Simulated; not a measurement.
# A GeI2/CdI2 heterostructure: alignment and tunnelling, part 2 of 3

Wanted: offsets, T(E) and decay with thickness for GeI2/CdI2. The lead is GeI2 1T layers and the layer set into it CdI2 1T layers, on a common net of side 4.25 Å (+0.0 % and -0.7 % against typed lattice constants near PBE's). Layer spacings come from each crystal relaxed along the normal on that net, and the joins take the mean spacing. The first steps treat the bulk crystals alone.

PBE+D3(BJ) DFT, plane waves, PAW files (the session's first sound run).

So far, slowest decay in the lead, at its filling level (Å⁻¹): step 6 (transmission through the layer, stack GeI2 12 / CdI2 3 …) 0.312.

The structure was built from a prototype and need not be the compound's stable phase.

### Step 7. Transmission through the layer, stack GeI2 12 / CdI2 6, barrier thickness 13.62 Å

System of this step: GeI2 (12) / CdI2 (6). The cell holds 18 atoms: 12 I, 4 Ge and 2 Cd. Cell: a = 4.250 Å, b = 4.250 Å, c = 40.845 Å, α = 90.0°, β = 90.0°, γ = 120.0°. Regions: 0: GeI2, 12 atoms (8 I and 4 Ge); 1: CdI2, 6 atoms (4 I and 2 Cd). The structure's axis is c.

A thicker layer on the same net, with the same lead.

Input file input.yaml:

```yaml
crystal:
  lattice:
    - [4.25, 0.0, 0.0]
    - [-2.125, 3.6806079661, 0.0]
    - [0.0, 0.0, 40.8450627426]
  atoms:
    - { symbol: I, position: [0.3333333333, 0.6666666667, 0.0] }
    - { symbol: Ge, position: [0.0, 0.0, 0.0425636636] }
    - { symbol: I, position: [0.6666666667, 0.3333333333, 0.0851273272] }
    - { symbol: I, position: [0.3333333333, 0.6666666667, 0.166510227] }
    - { symbol: Ge, position: [0.0, 0.0, 0.2090738906] }
    - { symbol: I, position: [0.6666666667, 0.3333333333, 0.2516375541] }
    - { symbol: I, position: [0.3333333333, 0.6666666667, 0.3330204539] }
    - { symbol: Ge, position: [0.0, 0.0, 0.3755841175] }
    - { symbol: I, position: [0.6666666667, 0.3333333333, 0.4181477811] }
    - { symbol: I, position: [0.3333333333, 0.6666666667, 0.4995306809] }
    - { symbol: Ge, position: [0.0, 0.0, 0.5420943445] }
    - { symbol: I, position: [0.6666666667, 0.3333333333, 0.5846580081] }
    - { symbol: I, position: [0.3333333333, 0.6666666667, 0.6665634086] }
    - { symbol: Cd, position: [0.0, 0.0, 0.708839231] }
    - { symbol: I, position: [0.6666666667, 0.3333333333, 0.7511150535] }
    - { symbol: I, position: [0.3333333333, 0.6666666667, 0.8335429546] }
    - { symbol: Cd, position: [0.0, 0.0, 0.8758187771] }
    - { symbol: I, position: [0.6666666667, 0.3333333333, 0.9180945995] }
kpoints:
  mp_grid: { grid: [8, 8, 1] }
scf:
  occupations: { method: fixed }
  max_iter: 120
hamiltonian:
  xc: pbe
output:
  eigenvalues: true
  dos: { projected: true, e_range: [-5, 7], de: 0.05 }
  transmission:
    leads: [[4, 7]]
    kpoints: [[0.0, 0.0], [0.0, 0.1693]]
    e_range: [-1.5, 3.9]
    de: 0.07
  write_potential: true
  write_density: true
  volumetric_format: npy
  elf: true
checkpoint:
  write: b6.run
  compress: false
  write_wavefunctions: false
```

Launch:

```bash
$ dft run input.yaml --threads 4 --pin off --max-ram 10240MiB --backend cpu --events-out ev --progress --plain --runs-dir out
```

Wall time 47 s (4 threads of Arm Neoverse V1, shared host); peak memory 2.6 GiB.

Numbers from this step:

```
free energy       : -123851.1723 eV
Fermi energy      : 6.078 eV
gap on the k-mesh : 1.886 eV
```

One spin. Transmission, mean over the listed wavevectors against energy, zero at the highest filled level on the SCF mesh:

```
energy (eV)  transmission, mean over the listed wavevectors
      -1.50                                           0.883
      -1.36                                           0.652
      -1.22                                           0.401
      -1.08                                           0.414
      -0.94                                           0.533
      -0.80                                           0.881
      -0.66                                           0.414
      -0.45                                           0.176
      -0.31                                          0.0846
      -0.17                                          0.0341
      -0.03                                         0.00566
       0.11                                               0
       0.25                                               0
       0.39                                               0
       0.53                                               0
       0.67                                               0
       0.81                                               0
       0.95                                               0
       1.09                                               0
       1.30                                               0
       1.44                                               0
       1.58                                               0
       1.72                                               0
       1.86                                               0
       1.93                                           0.427
       2.00                                           0.241
       2.14                                          0.0677
       2.28                                          2.3e-4
       2.42                                          0.0111
       2.56                                          0.0144
       2.70                                          0.0131
       2.84                                          6.3e-9
       3.05                                         0.00425
       3.19                                         0.00286
       3.33                                          6.6e-4
       3.47                                               0
       3.61                                               0
       3.75                                               0
       3.89                                               0
```

Projected DOS an atom over height of the atomic layer and energy from the Fermi level. Layers: Ge I I Ge I I Ge I I Ge I I Cd I I Cd I I; projections on atoms miss part of the total, and the computed bands can run out at the top of the range; a column is the mean of 2 neighbouring layers, the last of those left over.

Ten even steps from '_' (0.00 states/eV) to '@' (2.18 states/eV), each cell a mean:
```
__________________
__________________
__________________
__________________
__________________
::--..--::________
%%##--##%%..____..
****::****........
....__......----..
__________________
__________________
__________________
__________________
----++----==....==
====##====@@****@@
++++%%++++##----##
----++----**====**
====**====++::::++
----==------::::--
----------::....::
__________::====::
__________________
```
Columns: height of the atomic layer (Å) from 2.61 to 39.2 (not evenly spaced); rows upwards: energy from the Fermi level (eV) from -4.97 to 6.92.

Valence density in the ca plane at fractional y = 0.000, with atoms of Ge and Cd within 0.2 Å of it. It is the smooth field of the valence electrons, not physical close to the nuclei.

Ten steps, logarithmic in the rise over the least value, from '0' (0 e/Å³) to '9' (39 e/Å³), each cell a mean:
```
00147841000000000000015873100000000000002687
00113321000000000000012331000000000000001232
00001100000000000000000110000000000000000111
00000000000000000000000000000000000000000000
11000000111000000011100000011100000001100000
11000000111000000011100000011100000011100000
10000000011000000011000000001000000001100000
00000000000000000000000000000000000000000000
00011110000000000000001111000000000000001111
00125531000000000000013552100000000000001464
00159952000000000000016994100000000000002798
```
Columns run along c (16.0 Å, from fractional 0.00 to 0.39 of the cell), rows up along a (4.3 Å). Atoms in or near the plane, at fractional coordinates: Ge at (0.04, 0.00), Ge at (0.21, 0.00), Ge at (0.38, 0.00).

ELF in the ca plane at fractional y = 0.000, with atoms of Ge and Cd within 0.2 Å of it. It is the smooth field of the valence electrons, not physical close to the nuclei.

Ten even steps from '0' (0.00) to '9' (0.88), each cell a mean:
```
00244102431000000000013587521000000000012468
11234434431110000011112354311111000001111245
44333444334442000245431122123553100134542112
77753222357775101477764211247776300267775311
88874102578886201688876311368888510378887510
88874102578887201688886311478888510378887520
88763112478886201578875211367887410368887411
66543333346664100356652111135665200146664211
22234444432221000123321233212332000012321133
00244213431000000000112466421100000000111356
00243011441000000000013699521000000000012479
```
Columns run along c (16.0 Å, from fractional 0.49 to 0.88 of the cell), rows up along a (4.3 Å). Atoms in or near the plane, at fractional coordinates: Ge at (0.54, 0.00), Cd at (0.71, 0.00), Cd at (0.88, 0.00).

Electrostatic potential energy in the ca plane at fractional y = 0.000, with atoms of Ge and Cd within 0.2 Å of it. With pseudopotentials it is smooth inside the atoms' cores, unlike the true potential.

Ten even steps from '0' (-31 eV) to '9' (12 eV), each cell a mean:
```
98610015899999999999851002689999999999974000
99752247899999999999874225899999999999986323
99887788999999999999988778899999999999998777
99999999999999999999999999999999999999999999
88999999888999999888899999988899999988889999
88999999888899999888899999988899999988889999
88999999888999999988999999988899999998899999
99988889999999999999998888999999999999999888
99875468999999999999986457899999999999987645
98730026899999999999862003799999999999985101
98510005899999999999840001589999999999973000
```
Columns run along c (16.0 Å, from fractional 0.00 to 0.39 of the cell; values clipped at the 3rd and 97th percentile), rows up along a (4.3 Å). Atoms in or near the plane, at fractional coordinates: Ge at (0.04, 0.00), Ge at (0.21, 0.00), Ge at (0.38, 0.00).

At the listed wavevectors the lead's channels close after -0.03 eV and open again at +1.93 eV (grid energies). At +2.13 eV, 0.2 eV over the upper of these grid energies, the mean transmission is 0.078, and at -0.23 eV it is 0.052. In the worse lead the potential repeats within 4 meV, which the program lets pass.

### Step 8. Aligning the bands

This step: Band offsets by the line-up of averaged potentials, PBE DFT, plane waves, PAW files.

The middles of both crystals in the thickest stack are taken as bulk-like. The averaged potential there ties each bulk run's band edges to one scale.

Input file align.yaml:

```yaml
offset:
  left: { bulk: { run: GeI2.run }, window: [7.375, 16.45], period: 6.8011 }
  right: { bulk: { run: CdI2.run }, window: [28.92, 35.741], period: 6.8203 }
  interface: { run: b6.run, axis: 3 }
```

Launch:

```bash
$ dft align-bands align.yaml -- --threads 4 --pin off
```

Run time: 0.09 s. Hardware: 4 threads.

Numbers from this step:

```yaml
valence_band_offset: -0.4839 eV
conduction_band_offset: -0.08019 eV
line_up_of_the_mean_potentials: 0.03027 eV
climb_of_the_potential_across_the_left_window: -4.94e-7 eV
climb_of_the_potential_across_the_right_window: 2.00e-4 eV
```

The valence offset is -0.48 eV. Inside the windows the averaged potential varies by 0.002 eV at most, within the program's limit of 0.03 eV. By hand: the valence edge lies -0.029 eV from the mean potential in the first crystal and -0.543 eV in the second, and the means differ by +0.030 eV across the join, so the offset is (-0.543) − (-0.029) + (+0.030) = -0.484 eV.

### Step 9. The alignment as a diagram

This step: Band alignment, PBE DFT, plane waves, PAW files.

No new run: the edges on one scale.

The band alignment (eV, zero at the valence edge of the left side):

```
            conduction bottom  valence top
GeI2 (PBE)               1.89         0.00
CdI2 (PBE)               1.81        -0.48
```

### Step 10. Relaxing the interfaces

This step: PBE+D3(BJ) DFT, plane waves, PAW files.

The stack is relaxed at a fixed cell, since the spacings at the joins were only estimated. The total length stays as laid. The atoms in the middle of the lead are held.

Changes to input.yaml since step 7:

```diff
@@ -31,17 +31,8 @@
   xc: pbe
+  dispersion: d3bj
+relax:
+  f_tol: 0.03
+  max_steps: 40
+  constraints: [{ sites: [3, 4, 5, 6, 7, 8] }]
 output:
-  eigenvalues: true
-  dos: { projected: true, e_range: [-5, 7], de: 0.05 }
-  transmission:
-    leads: [[4, 7]]
-    kpoints: [[0.0, 0.0], [0.0, 0.1693]]
-    e_range: [-1.5, 3.9]
-    de: 0.07
-  write_potential: true
-  write_density: true
-  volumetric_format: npy
-  elf: true
-checkpoint:
-  write: b6.run
-  compress: false
-  write_wavefunctions: false
+  forces: true
```

Launch:

```bash
$ dft run input.yaml --threads 4 --pin off --max-ram 10240MiB --backend cpu --events-out ev --progress --plain --runs-dir out
```

Elapsed: 27 s, on 4 threads; peak memory 2.7 GiB; 1.8 min of CPU time.

No atom moved by 0.005 Å in the relaxation.

This step gave:

```yaml
free_energy: -123856.7920 eV
```

The largest force component on a free atom ends at 0.0051 eV/Å.

### Step 11. T(E) with relaxed joins, stack GeI2 12 / CdI2 6, barrier thickness 13.62 Å

This step: PBE DFT, plane waves, PAW files; ballistic transmission by layer matching, the first crystal as both leads.

T(E) again on the relaxed positions.

Changes to input.yaml since step 10:

```diff
@@ -31,8 +31,16 @@
   xc: pbe
-  dispersion: d3bj
-relax:
-  f_tol: 0.03
-  max_steps: 40
-  constraints: [{ sites: [3, 4, 5, 6, 7, 8] }]
 output:
-  forces: true
+  eigenvalues: true
+  dos: null
+  transmission:
+    leads: [[4, 7]]
+    kpoints: [[0.0, 0.0], [0.0, 0.1693]]
+    e_range: [-1.5, 3.9]
+    de: 0.07
+  write_potential: true
+  write_density: true
+  volumetric_format: npy
+checkpoint:
+  write: relaxed.run
+  compress: false
+  write_wavefunctions: false
```

Elapsed: 43 s, on 4 threads; peak memory 2.6 GiB.

Numbers from this step:

```yaml
free_energy: -123851.1723 eV
```

One spin. Transmission, mean over the listed wavevectors against energy, zero at the highest filled level on the SCF mesh:

energy (eV), transmission, mean over the listed wavevectors and a bar:
```
    -1.50      0.883 ##############################
    -1.29      0.632 #####################
    -1.15      0.172 ######
    -0.94      0.533 ##################
    -0.80      0.881 ##############################
    -0.73      0.484 ################
    -0.59      0.326 ###########
    -0.38      0.124 ####
    -0.17      0.034 #
    -0.03      0.006 
     0.18      0.000 
     0.39      0.000 
     0.53      0.000 
     0.74      0.000 
     0.95      0.000 
     1.09      0.000 
     1.30      0.000 
     1.44      0.000 
     1.65      0.000 
     1.86      0.000 
     1.93      0.427 ###############
     2.00      0.241 ########
     2.21      0.000 
     2.42      0.011 
     2.56      0.014 
     2.77      0.000 
     2.98      0.000 
     3.12      0.004 
     3.33      0.001 
     3.54      0.000 
     3.68      0.000 
     3.89      0.000
```

At the listed wavevectors the lead's channels close after -0.03 eV and open again at +1.93 eV (grid energies). At +2.13 eV, 0.2 eV over the upper of these grid energies, the mean transmission is 0.078, and at -0.23 eV it is 0.052. In the worse lead the potential repeats within 4 meV, which the program lets pass.

[end of part 2 of 3]

[Logs are printed without paths, hosts, clocks, repeated set-up lines and the standing remarks that a program may print on its own settings, such as how far it seeks lower states.]

[Hosts, paths, dates, database ids (printed as entryN), source tags and the programs' standing remarks are cut or masked in the printed files.]
